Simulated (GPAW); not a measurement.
# 2H-CrSe2 monolayer in an electric field, part 2 of 2

Wanted: the out-of-plane polarisability of 2H-CrSe2 monolayer.

GPAW 26.7.0; GPAW, PAW setups; layer in a repeated cell with vacuum, relaxation of atoms and in-plane cell (the session's first sound run).

So far. Step 5 (In a field): The dipole is now -0.0271 e Å, against 2.3e-5 in the run without a field.

### 8. In a field (continued)

Level of this step: GPAW, PAW setups; slab in vacuum (GPAW).

The electrostatic potential energy of an electron (without an applied field's), less the Fermi level, planar mean by z:

| z (Å) | electrostatic potential energy of an electron (without an applied field's), less the Fermi level, planar mean (eV) |
| --- | --- |
| 0.0 | 4.90 |
| 0.5 | 5.18 |
| 1.0 | 5.18 |
| 1.5 | 5.18 |
| 2.0 | 5.18 |
| 2.5 | 5.18 |
| 3.0 | 5.18 |
| 3.5 | 5.18 |
| 4.0 | 5.17 |
| 4.5 | 5.14 |
| 5.0 | 5.02 |
| 5.5 | 4.49 |
| 6.0 | 2.21 |
| 6.5 | -7.02 |
| 7.0 | -21.8 |
| 7.5 | -8.73 |
| 8.0 | -5.94 |
| 8.5 | -13.8 |
| 9.0 | -8.25 |
| 9.5 | -6.16 |
| 10.0 | -20.1 |
| 10.5 | -12.6 |
| 11.0 | 0.0929 |
| 11.5 | 3.61 |
| 12.0 | 4.40 |
| 12.5 | 4.58 |
| 13.0 | 4.62 |
| 13.5 | 4.63 |
| 14.0 | 4.63 |
| 14.5 | 4.63 |
| 15.0 | 4.63 |
| 15.5 | 4.63 |
| 16.0 | 4.63 |
| 16.5 | 4.63 |
| 17.0 | 4.79 |

The dipole is now 0.0271 e Å, against 2.3e-5 in the run without a field.

### 9. Field on

Contents of run.py:

```python
import json
import numpy as np
from ase import Atoms
from gpaw import GPAW, PW
from gpaw.external import ConstantElectricField

slab = Atoms(
    ['Se', 'Cr', 'Se'],
    positions=[
        [-0.00000, 1.85339, 7.00000],
        [-0.00000, -0.00000, 8.57473],
        [-0.00000, 1.85339, 10.14948]],
    cell=[[3.21017, -0.0, 0.0], [-1.60508, 2.78008, 0.0], [0.0, 0.0, 17.1495]],
    pbc=[True, True, False])

slab.calc = GPAW(mode=PW(400), xc='PBE', kpts={'size': (12, 12, 1), 'gamma': True},
                 occupations={'name': 'fermi-dirac', 'width': 0.05}, nbands='160%',
                 convergence={'density': 1e-05}, maxiter=200,
                 poissonsolver={'dipolelayer': 'xy'},
                 external=ConstantElectricField(0.2, [0, 0, 1]),
                 symmetry={'tolerance': 1e-3}, txt='slab.txt')
result = {}
energy = slab.get_potential_energy()
fermi = slab.calc.get_fermi_level()
v = slab.calc.get_electrostatic_potential().mean((0, 1)) - fermi
n = slab.calc.get_pseudo_density().mean((0, 1))
L = slab.cell[2, 2]
z = np.arange(len(v)) * L / len(v)
low, high = slab.positions[:, 2].min(), slab.positions[:, 2].max()
below, above = np.interp([low - 4.8, high + 4.8], z, v)
slopes = [np.interp(x, z, np.gradient(v, z)) for x in (low - 4.8, high + 4.8)]
eps = np.array([[slab.calc.get_eigenvalues(k, s) for k in range(len(slab.calc.get_ibz_k_points()))]
                for s in range(slab.calc.get_number_of_spins())]) - fermi
top, bottom = eps[eps < 0].max(), eps[eps > 0].min()
dipole = slab.get_dipole_moment()[2]
print(f'energy {energy:.4f} eV, Fermi level {fermi:.4f} eV, dipole {dipole:.5f} e A')
print(f'potential 4.8 A off the faces, from the Fermi level: lower {below:.4f} eV, upper {above:.4f} eV')
print(f'slope of the potential there: lower {slopes[0]:.5f}, upper {slopes[1]:.5f} eV/A')
print(f'nearest levels on the mesh: {top:.4f} and {bottom:.4f} eV')
print('magnetic moment', round(slab.get_magnetic_moment(), 3))
result.update(energy=energy, fermi=fermi, dipole=dipole, below=below, above=above, slopes=slopes, edges=[top, bottom],
              z=z.tolist(), v=v.tolist(), n=n.tolist(), positions=slab.positions.tolist(),
              forces=slab.get_forces(apply_constraint=False).tolist(), moments=slab.get_magnetic_moments().tolist())
json.dump(result, open('result.json', 'w'))
```

Launch:

```
$ OMP_NUM_THREADS=1 OPENBLAS_NUM_THREADS=1 python run.py
```

Output:

```text
energy -17.7733 eV, Fermi level -0.2866 eV, dipole 0.05414 e A
potential 4.8 A off the faces, from the Fermi level: lower 5.4542 eV, upper 4.3566 eV
slope of the potential there: lower -0.00030, upper 0.00017 eV/A
nearest levels on the mesh: -0.3715 and 0.3703 eV
magnetic moment 0.0
```

It took 70 s on 1 thread of Arm Neoverse V1, shared host; peak memory 0.26 GiB.

The dipole is now 0.0541 e Å, against 2.3e-5 in the run without a field.

### 10. In a field

Edit run.py of step 9 so:

```diff
@@ -19,3 +19,3 @@
                  poissonsolver={'dipolelayer': 'xy'},
-                 external=ConstantElectricField(0.2, [0, 0, 1]),
+                 external=ConstantElectricField(0.3, [0, 0, 1]),
                  symmetry={'tolerance': 1e-3}, txt='slab.txt')
```

Output:

```text
energy -17.7800 eV, Fermi level -0.2889 eV, dipole 0.08123 e A
potential 4.8 A off the faces, from the Fermi level: lower 5.7324 eV, upper 4.0856 eV
slope of the potential there: lower -0.00036, upper 0.00015 eV/A
nearest levels on the mesh: -0.3715 and 0.3703 eV
magnetic moment 0.0
```

Run time: 70 s. Hardware: 1 thread; peak memory 0.26 GiB.

Electrostatic potential energy of an electron (without an applied field's), less the Fermi level, planar mean against z:

| z (Å) | electrostatic potential energy of an electron (without an applied field's), less the Fermi level, planar mean (eV) |
| --- | --- |
| 0 | 4.91 |
| 1 | 5.73 |
| 2 | 5.73 |
| 3 | 5.73 |
| 4 | 5.72 |
| 5 | 5.56 |
| 6 | 2.68 |
| 7 | -21.5 |
| 8 | -5.83 |
| 9 | -8.33 |
| 10 | -20.4 |
| 11 | -0.356 |
| 12 | 3.87 |
| 13 | 4.08 |
| 14 | 4.09 |
| 15 | 4.09 |
| 16 | 4.09 |
| 17 | 4.56 |

The dipole is now 0.0812 e Å, against 2.3e-5 in the run without a field.

### 11. The series

The members are put on one axis.

This step: induced dipole against applied field (GPAW 26.7.0).

The dipole along the normal by field:

| field (V/Å) | dipole along the normal (e·Å) |
| --- | --- |
| -0.200 | -0.0541 |
| -0.100 | -0.0271 |
| -0.050 | -0.0135 |
| 0.000 | 2.3e-5 |
| 0.050 | 0.0135 |
| 0.100 | 0.0271 |
| 0.200 | 0.0541 |
| 0.300 | 0.0812 |

### 12. What came out

```yaml
work_function_both_faces_fermi_level_placed_in_the_gap_by_the_smearing: 4.91 eV
ionisation_energy_from_the_upper_face_highest_filled_level_on_the_mesh: 5.28 eV
electron_affinity_from_the_upper_face_lowest_empty_kohn_sham_level_on_the_mesh: 4.53 eV
dipole_along_the_normal: 2.3e-5 e Å, near the numerical noise
induced_dipole_per_field: 0.271 e Å per V/Å
out_of_plane_polarisability_per_area_alpha_eps_0_a: 5.49 Å
```

The field induces 0.271 e Å per V/Å, a polarisable thickness α/(ε0 A) of 5.49 Å beside 3.15 Å between the outermost nuclei. A perfect conductor would give the distance between its two image planes; a dielectric of thickness t gives t(1 - 1/ε). The levels nearest the Fermi level on the mesh lie 0.742 eV apart, so the slab is gapped there: the smearing puts the Fermi level inside the gap, and from either face the ionisation energy is the work function plus 0.37 eV. Both are Kohn-Sham levels on the mesh, and semilocal gaps are too small, so the affinity tends to come out too large and the ionisation energy too small. The induced dipole is linear in the field over this range. The runs had no spin polarisation, so a magnetic state, which thin layers of d-metal atoms can have, wasn't tested. The layer's cell and atoms come from the relaxation; spin-orbit coupling and temperature are left out.

[Logs are printed without paths, hosts, clocks, repeated set-up lines and the standing remarks that a program may print on its own settings, such as how far it seeks lower states.]

[Hosts, paths, dates, database ids (printed as entryN), source tags and the programs' standing remarks are cut or masked in the printed files.]
